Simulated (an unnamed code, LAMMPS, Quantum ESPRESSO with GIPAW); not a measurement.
# Si4Al4H10O19: from melt to NMR spectrum, part 3 of 3

LAMMPS, the unnamed code and Quantum ESPRESSO with GIPAW; PBE.

So far. Step 1 (Making the glass): After the quench: 10 Li replaced by H on a nearby oxygen, under-bonded ones first and one H each. Step 3 (Electric field gradients): Valence density in the ab plane at fractional z = 0.256, with atoms of Si and Al and H and O within 0.2 Å of it. It is the smooth field of the valence electrons, not physical close to the nuclei.

**5. Magnetic response**

Level of this step: DFT, PBE, plane-wave PAW (pslibrary 1.0.0 recipes), scalar-relativistic, GIPAW shieldings (Quantum ESPRESSO with GIPAW).

A weak, long-wave magnetic field induces currents, and the field that they make at each nucleus is its shielding.

Input file nmr.in:

```
&inputgipaw
  job = 'nmr'
  prefix = 'x'
  tmp_dir = './tmp/'
  restart_mode = 'from_scratch'
  verbosity = 'low'
  q_gipaw = 0.01
  spline_ps = .true.
  conv_threshold = 1.0d-12
  use_nmr_macroscopic_shape = .false.
  pawproj(1) = .true.
  pawproj(2) = .true.
  pawproj(3) = .true.
  pawproj(4) = .true.
/
```

Command:

```
mpirun -np 4 gipaw.x -in nmr.in > nmr.out
```

Output:

```text
[banner, memory and clock lines left out]
[a note of our patched build left out]

     Parallelizing q-star over 1 images

     IMPORTANT: XC functional enforced from input :
     Exchange-correlation= PBE
                           (   1   4   3   4   0   0   0)
     Any further DFT definition will be discarded
     Please, verify this is what you really want

     Check: negative core charge=   -0.000003
[...]
projs nearly linearly dependent: l=0  n1,n2= 1, 2  s=  0.99968852
[...]
alpha_pv=     40.4045 eV

     spline_ps is .false., expect some extrapolation errors

     q-space interpolation up to    60.00 Rydberg

     GIPAW job: nmr
     NMR macroscopic correction: no
[...]
Computing the magnetic susceptibility     isolve=0    ethr=  0.1000E-11
     Starting from scratch
     k-point #    1 of     4      pool #  1
[...]
End of magnetic susceptibility calculation

     f-sum rule (1st term):
          -142.7734         -0.0678         -0.0047
            -0.0674       -142.8032         -0.0044
            -0.0041         -0.0048       -142.7411

     f-sum rule (2nd term):
            -3.1967          0.0672          0.0047
             0.0661         -3.1568          0.0032
             0.0042          0.0040         -3.2293

     f-sum rule (should be  -145.9897):
          -145.9701         -0.0006         -0.0000
            -0.0013       -145.9601         -0.0012
             0.0001         -0.0009       -145.9704

[... susceptibilities left out ...]
     Contributions to the NMR chemical shifts: -------------------------------

     Macroscopic shape contribution in ppm:                    0.00
             0.0000          0.0000          0.0000
             0.0000          0.0000          0.0000
             0.0000          0.0000          0.0000

     Core contribution in ppm:

     Atom  1  Si  pos: (  0.452357  0.715825  0.601521)  core sigma:         837.79
     Atom  2  Si  pos: (  0.238664  0.743620  0.937339)  core sigma:         837.79
     Atom  3  Si  pos: (  0.533335  0.300852  0.202283)  core sigma:         837.79
     Atom  4  Si  pos: (  0.819069  0.572883  0.265074)  core sigma:         837.79
     Atom  5  Al  pos: (  0.556905  0.317758  0.749128)  core sigma:         766.76
     Atom  6  Al  pos: (  0.093874  0.249452  0.249874)  core sigma:         766.76
     Atom  7  Al  pos: (  0.764504  0.016950  0.451104)  core sigma:         766.76
     Atom  8  Al  pos: (  0.148271  0.341307  0.829160)  core sigma:         766.76
     Atom  9  H   pos: (  1.038082  0.050870  0.961826)  core sigma:           0.00
     Atom 10  H   pos: (  0.691168  0.584769  0.978264)  core sigma:           0.00
     Atom 11  H   pos: (  0.297097  0.534859  0.404237)  core sigma:           0.00
     Atom 12  H   pos: (  0.529003  0.000200  0.219297)  core sigma:           0.00
     Atom 13  H   pos: (  0.331496  0.087852  0.725467)  core sigma:           0.00
[...]
Atom 18  H   pos: (  1.002824  0.757264  0.413847)  core sigma:           0.00
     Atom 19  O   pos: (  0.239125  0.527732  0.936035)  core sigma:         271.07
     Atom 20  O   pos: (  0.553498  0.543726  0.687672)  core sigma:         271.07
     Atom 21  O   pos: (  0.585026  0.336168 -0.005009)  core sigma:         271.07
     Atom 22  O   pos: (  0.351660  0.832971  0.767699)  core sigma:         271.07
     Atom 23  O   pos: (  0.622012  0.094265  0.249710)  core sigma:         271.07
[...]
Atom 37  O   pos: (  0.722270  0.188409  0.630388)  core sigma:         271.07

     Bare contribution in ppm:

     Atom  1  Si  pos: (  0.452357  0.715825  0.601521)  bare sigma:         -27.24
[...]
Atom  2  Si  pos: (  0.238664  0.743620  0.937339)  bare sigma:         -28.09
[...]
Atom  3  Si  pos: (  0.533335  0.300852  0.202283)  bare sigma:         -27.24
[...]
Atom 13  H   pos: (  0.331496  0.087852  0.725467)  Total sigma:          15.41
[...]
H      13    anisotropy:     29.02    eta:    0.1456
[...]
Atom 14  H   pos: (  0.014296  0.471605  0.569186)  Total sigma:          19.68
[...]
H      14    anisotropy:     18.90    eta:    0.3128
[...]
Atom 15  H   pos: (  0.836328  0.269691  0.637062)  Total sigma:          10.25
[...]
H      15    anisotropy:     39.08    eta:    0.1210
[...]
Atom 16  H   pos: (  0.309679  0.781727  0.250210)  Total sigma:          16.00
[...]
H      16    anisotropy:     26.27    eta:    0.1533
[...]
Atom 17  H   pos: (  0.927901  0.758534  0.961131)  Total sigma:          12.28
[...]
H      17    anisotropy:     34.67    eta:    0.0642
[...]
Atom 18  H   pos: (  1.002824  0.757264  0.413847)  Total sigma:          17.58
[...]
H      18    anisotropy:     16.82    eta:    0.4247
[...]
Atom 19  O   pos: (  0.239125  0.527732  0.936035)  Total sigma:         204.27
[...]
O      19    anisotropy:     47.97    eta:    0.1734
[...]
Atom 20  O   pos: (  0.553498  0.543726  0.687672)  Total sigma:         208.20
[...]
O      20    anisotropy:     55.04    eta:    0.2975
[...]
Atom 21  O   pos: (  0.585026  0.336168 -0.005009)  Total sigma:         198.86
[...]
O      21    anisotropy:     59.75    eta:    0.3166
[...]
Atom 22  O   pos: (  0.351660  0.832971  0.767699)  Total sigma:         191.51
[...]
O      22    anisotropy:     46.38    eta:    0.6754
[...]
Atom 23  O   pos: (  0.622012  0.094265  0.249710)  Total sigma:         207.64
[...]
O      23    anisotropy:     42.38    eta:    0.3511
[...]
Atom 24  O   pos: (  0.980743  0.400036  0.677838)  Total sigma:         234.46
[...]
O      24    anisotropy:     34.01    eta:    0.6686
[...]
Atom 25  O   pos: (  0.335855  0.845828  0.135606)  Total sigma:         222.15
[...]
O      25    anisotropy:     53.94    eta:    0.1482
[...]
Atom 26  O   pos: (  0.643256  0.452835  0.323255)  Total sigma:         187.68
[...]
O      26    anisotropy:     41.22    eta:    0.9859
[...]
Atom 27  O   pos: ( -0.020736  0.099504  0.383030)  Total sigma:         226.43
[...]
O      27    anisotropy:     64.83    eta:    0.3576
[...]
Atom 28  O   pos: (  0.327762  0.297743  0.272081)  Total sigma:         209.92
[...]
O      28    anisotropy:     59.46    eta:    0.1135
[...]
Atom 29  O   pos: (  0.569928  0.859841  0.496256)  Total sigma:         191.89
[...]
O      29    anisotropy:     56.02    eta:    0.5973
[...]
Atom 30  O   pos: (  0.870865  0.744717  0.405484)  Total sigma:         197.78
[...]
O      30    anisotropy:     73.68    eta:    0.9739
[...]
Atom 31  O   pos: (  0.332711  0.222128  0.717824)  Total sigma:         245.57
[...]
O      31    anisotropy:    -18.54    eta:    0.3970
[...]
Atom 32  O   pos: (  0.034485  0.830496  0.909127)  Total sigma:         206.01
[...]
O      32    anisotropy:    -38.66    eta:    0.8062
[...]
Atom 33  O   pos: (  0.062909  0.211200  0.006984)  Total sigma:         236.50
[...]
O      33    anisotropy:     34.97    eta:    0.7832
[...]
Atom 34  O   pos: (  0.281471  0.652317  0.464508)  Total sigma:         215.73
[...]
O      34    anisotropy:     58.73    eta:    0.5381
[...]
Atom 35  O   pos: (  1.001612  0.460881  0.267476)  Total sigma:         190.29
[...]
O      35    anisotropy:     49.26    eta:    0.2934
[...]
Atom 36  O   pos: (  0.767775  0.677349  0.073066)  Total sigma:         215.00
[...]
O      36    anisotropy:     42.53    eta:    0.7756
[...]
Atom 37  O   pos: (  0.722270  0.188409  0.630388)  Total sigma:         223.22
[...]
O      37    anisotropy:    -46.90    eta:    0.6423
[...]
```

This build of gipaw.x prints that it isn't audited and that its numbers are no references by themselves.

The f-sum rule, a check on cutoff and mesh, is missed by at most 0.030 electrons on its diagonal, or 8.0e-4 an atom.

**6. NMR parameters atom by atom**

A spectrum shows classes of sites and no single atoms, so each atom is labelled by its neighbours.

To turn shieldings into shifts, lines fitted to measured solids are used. 29Si: δ = (307.6 − σ) / 1.246, zero at TMS, fitted to 11 measured sites in Al2Si2O5(OH)4, Al2SiO5, BaSiO3, Li2Si2O5, LiAlSi2O6, Mg3Si4O10(OH)2, Na2Si2O5, SiO2 and SrLi2SiO4 and others, with a scatter of 1.4 ppm (standard error over the points kept); 27Al: δ = (560.1 − σ) / 0.902, zero at aqueous Al3+, fitted to 7 measured sites in Al2O3, Al2PO4(OH)3, Al2SiO5, AlOOH, AlPO4 and Na2Al2B2O7, with a scatter of 4.0 ppm (standard error over the points kept); 17O: δ = (263.5 − σ) / 1.182, zero at liquid water, fitted to 7 measured sites in Al2O3, Li2SO4·H2O, MgO, Na2Si2O5 and SiO2, with a scatter of 5.0 ppm (standard error over the points kept). Those crystals were relaxed in atoms and cell by the unnamed code on the PAW set used for this model (soft_1). The σ that goes into the lines is σ_iso plus the shape term of a spherical sample, 7.6 ppm here. No line is used for 1H: its fit to 5 measured sites scatters by 1.0 ppm, over our bar. The silicon line rests on four-coordinate oxides alone. Of the shifts, some of 27Al (fitted from 12.6 to 70.3 ppm) lie beyond the fitted range, where the error can exceed the scatter.

The shieldings hold no macroscopic shape term. Neighbours count within bond cut-offs, each next neighbour once, also across a shared edge; Qn counts bridges to any network cation, and angles are those at anions between two network cations; modifiers count anions within a fixed reach (Li 2.6, Na and Ca 3.0, Sr 3.2, Ba 3.4, K 3.45 Å to O), and bonds to H stay out of an anion's mean; (×n) marks like atoms. Qn is a tetrahedron with n bridging anions; a number in brackets is a coordination number. C_Q is for 27Al, 2H and 17O.

```tsv
atom	surroundings	further	mean bond (Å)	bridge angle (°)	σ_iso (ppm)	span (ppm)	δ_iso (ppm)	C_Q (MHz)	η_Q
Si1	Q3	next 2 Al, 1 Si	1.639	146	413.6	86.9	-91.2	-	-
Si2	Q2	next 1 Al, 1 Si	1.640	134	400.6	34.4	-80.8	-	-
Si3	Q4	next 3 Al, 1 Si	1.640	142	415.8	89.2	-93.0	-	-
Si4	Q3	next 2 Al, 1 Si	1.641	134	402.0	60.8	-81.8	-	-
Al5	Al[4]	next 2 Al, 2 Si	1.769	143	494.4	39.1	64.3	6.52	0.10
Al6	Al[4]	next 2 Al, 2 Si	1.769	141	496.3	89.2	62.2	-11.69	0.38
Al7	Al[5]	next 2 Al, 3 Si	1.868	142	520.9	83.0	34.9	-19.59	0.38
Al8	Al[4]	next 2 Al, 1 Si	1.766	127	482.4	42.4	77.7	6.92	0.48
H9	H on an Al-O-Al bridge	next anion at 1.52 Å	1.020	-	11.08	38.7	-	0.157	0.09
H10	H of Si-OH	next anion at 2.15 Å	0.980	-	17.20	22.6	-	0.263	0.05
H11	H of Si-OH	next anion at 2.02 Å	0.984	-	17.51	22.6	-	0.250	0.04
H12	H on an Al-O-Si bridge	next anion at 1.75 Å	1.004	-	13.98	29.4	-	0.196	0.14
H13	H on an Al-O-Al bridge	next anion at 1.79 Å	0.995	-	15.41	30.4	-	0.217	0.10
H14	H of Al-OH	next anion at 2.23 Å	0.972	-	19.68	20.9	-	0.286	0.05
H15	H on an Al-O-Al bridge	next anion at 1.47 Å	1.038	-	10.25	40.7	-	0.129	0.13
H16	H of Si-OH	next anion at 1.86 Å	0.991	-	16.00	27.6	-	0.229	0.08
H17	H of Si-OH	next anion at 1.59 Å	1.003	-	12.28	35.4	-	0.192	0.08
H18	H on an Al-O-Si bridge	next anion at 2.25 Å	0.983	-	17.58	19.2	-	0.256	0.09
O19	bridging Al-O-Si	-	1.662	143	204.3	50.7	43.7	-4.67	0.11
O20	bridging Al-O-Si	-	1.671	151	208.2	60.5	40.4	-4.92	0.38
O21	bridging Al-O-Si	-	1.670	158	198.9	66.1	48.3	-4.88	0.31
O22	bridging Si-O-Si	-	1.663	125	191.5	56.8	54.5	-4.69	0.84
O23	bridging Al-OH-Si	-	1.807	130	207.6	47.3	40.8	7.39	0.66
O24	Al-OH	-	1.737	-	234.5	41.6	18.1	-7.72	0.50
O25	Si-OH	-	1.659	-	222.1	56.6	28.6	-7.01	0.85
O26	bridging Si-O-Si	-	1.642	128	187.7	54.8	57.7	-5.71	0.32
O27	bridging Al-O-Al	-	1.735	145	226.4	72.6	24.9	-3.69	0.36
O28	bridging Al-O-Si	-	1.691	154	209.9	61.7	38.9	-4.90	0.39
O29	bridging Al-O-Si	-	1.679	161	191.9	67.2	54.2	-4.74	0.14
O30	bridging Al-OH-Si	-	1.858	130	197.8	97.6	49.2	-7.05	0.95
O31	bridging Al-OH-Al	-	1.820	116	245.6	21.0	8.7	-6.47	0.92
O32	Si-OH	-	1.655	-	206.0	49.0	42.2	-6.03	0.86
O33	bridging Al-OH-Al	-	1.806	122	236.5	44.1	16.4	5.47	0.82
O34	Si-OH	-	1.687	-	215.7	69.3	34.0	-7.06	0.63
O35	bridging Al-O-Si	-	1.671	144	190.3	54.1	55.5	-4.17	0.14
O36	Si-OH	-	1.661	-	215.0	53.5	34.6	-7.28	0.69
O37	bridging Al-OH-Al	-	1.823	146	223.2	56.9	27.7	5.20	0.44
```

Gathered by surroundings (P_Q = |C_Q| (1 + η²/3)^½):

```tsv
nucleus	surroundings	atoms	scale	mean (ppm)	range (ppm)	mean P_Q (MHz)
29Si	Q2	1	δ_iso	-80.8	-	-
29Si	Q3	2	δ_iso	-86.5	-91.2 to -81.8	-
29Si	Q4	1	δ_iso	-93.0	-	-
27Al	Al[4]	3	δ_iso	68.1	62.2 to 77.7	8.56
27Al	Al[5]	1	δ_iso	34.9	-	20.07
1H	H on an Al-O-Al bridge	3	σ_iso	12.25	10.25 to 15.41	-
1H	H of Si-OH	4	σ_iso	15.75	12.28 to 17.51	-
1H	H on an Al-O-Si bridge	2	σ_iso	15.78	13.98 to 17.58	-
1H	H of Al-OH	1	σ_iso	19.68	-	-
17O	bridging Si-O-Si	2	δ_iso	56.1	54.5 to 57.7	5.51
17O	bridging Al-O-Si	6	δ_iso	46.8	38.9 to 55.5	4.77
17O	bridging Al-OH-Si	2	δ_iso	45.0	40.8 to 49.2	7.97
17O	Si-OH	4	δ_iso	34.8	28.6 to 42.2	7.47
17O	bridging Al-O-Al	1	δ_iso	24.9	-	3.76
17O	Al-OH	1	δ_iso	18.1	-	8.04
17O	bridging Al-OH-Al	3	δ_iso	17.6	8.7 to 27.7	6.25
```

Simulated spectrum: 29Si MAS at 15 kHz, 23.5 T (198.9 MHz), lines broadened by 2 ppm; rigid lattice, with dipolar and J couplings left out.

```
δ (ppm)  intensity
   -1.7       0.00
   -6.9       0.00
  -12.1       0.00
  -17.2       0.02
  -22.4       0.00
  -27.6       0.00
  -32.8       0.00
  -37.9       0.00
  -43.1       0.00
  -48.3       0.00
  -53.5       0.00
  -58.6       0.00
  -63.8       0.00
  -69.0       0.00
  -74.2       0.01
  -79.4       0.21
  -81.5       1.00
  -84.5       0.04
  -89.7       0.17
  -91.4       0.72
  -94.9       0.08
 -100.1       0.00
 -105.2       0.00
 -110.4       0.00
 -115.6       0.00
 -120.8       0.00
 -126.0       0.00
 -131.1       0.00
 -136.3       0.00
 -141.5       0.00
 -146.7       0.00
 -151.8       0.00
 -157.0       0.00
 -162.2       0.00
 -167.4       0.01
 -172.6       0.00
 -177.7       0.00
 -182.5       0.00
```

Well-separated maxima, weaker and overlapping ones left out (ppm: height): -81.5: 1.00, -91.4: 0.72. Spinning sidebands lie 75 ppm apart.

**7. What came out**

| Property | Result |
| --- | --- |
| non-bridging anions (with OH) per network cation | 0.62 |
| 29Si in Q2 | 1 atom, mean δ_iso -80.8 ppm |
| 29Si in Q3 | 2 atoms, mean δ_iso -86.5 ppm |
| 29Si in Q4 | 1 atom, mean δ_iso -93.0 ppm |
| 27Al, Al with 4 neighbours | 3 atoms, mean δ_iso 68.1 ppm, mean P_Q 8.56 MHz |
| 27Al, Al with 5 neighbours | 1 atom, mean δ_iso 34.9 ppm, mean P_Q 20.07 MHz |
| 1H, H on an Al-O-Al bridge | 3 atoms, mean σ_iso 12.25 ppm |
| 1H, H of Si-OH | 4 atoms, mean σ_iso 15.75 ppm |
| 1H, H on an Al-O-Si bridge | 2 atoms, mean σ_iso 15.78 ppm |
| 1H, H of Al-OH | 1 atom, mean σ_iso 19.68 ppm |
| 17O, bridging Si-O-Si | 2 atoms, mean δ_iso 56.1 ppm, mean P_Q 5.51 MHz |
| 17O, bridging Al-O-Si | 6 atoms, mean δ_iso 46.8 ppm, mean P_Q 4.77 MHz |
| 17O, bridging Al-OH-Si | 2 atoms, mean δ_iso 45.0 ppm, mean P_Q 7.97 MHz |
| 17O, Si-OH | 4 atoms, mean δ_iso 34.8 ppm, mean P_Q 7.47 MHz |
| 17O, bridging Al-O-Al | 1 atom, mean δ_iso 24.9 ppm, mean P_Q 3.76 MHz |
| 17O, Al-OH | 1 atom, mean δ_iso 18.1 ppm, mean P_Q 8.04 MHz |
| 17O, bridging Al-OH-Al | 3 atoms, mean δ_iso 17.6 ppm, mean P_Q 6.25 MHz |

**Reading.** The 37 atoms fall into 16 classes of surroundings; 29Si covers δ_iso -93.0 to -80.8 ppm over Q2, Q3 and Q4. The mean 29Si shift falls with the number of bridging anions, by 6 ppm per bridge from Q2 to Q4, the order on which Qn assignments rest, though with so few atoms angles weigh in as well. Higher coordination shields Al: the mean shift drops by 33 ppm for each further neighbour, judged on single atoms in some classes. The shorter a proton's hydrogen bond, the less it is shielded (correlation +0.96 over 10 atoms). Al-O-Si bridges have a mean P_Q of 4.8 MHz and Si-O-Si bridges 5.5 MHz. The cell grew by 3.1 % in volume. The shares of structural units belong to this one small cell, cooled at 10 K/ps, and are not those of a real glass; strain and the lack of motion tend to raise C_Q of tetrahedral and modifier sites. The protons were placed by hand on the quenched network, so some sit on bridging oxygens, where a real glass might have hydrolysed the bridge. In tests on four oxide crystals this set-up gave field gradients 4 to 9 % above those of a second PAW code at oxygen, and 6 % below at Al in corundum. Shieldings of H without the shape term lie 7.6 ppm below those of a spherical sample. Hydrogen's values are less sure: it is a fixed classical nucleus here, and the bulk susceptibility matters on its narrow scale. The k mesh (2×2×2, shifted) is coarse and was not converged for this cell.

[Banner, clock, file and message-heading lines were taken out of the pw.x and gipaw.x logs.]

[Logs are printed without paths, hosts, clocks, repeated set-up lines and the standing remarks that a program may print on its own settings, such as how far it seeks lower states.]

[Hosts, paths, dates, database ids (printed as entryN), source tags and the programs' standing remarks are cut or masked in the printed files.]

[Where a shifted k mesh is named, it is that of the shielding runs; field gradients and relaxations by the unnamed code can have run on the unshifted mesh.]

[This study's Quantum ESPRESSO runs used a patched development version (8.0dev).]
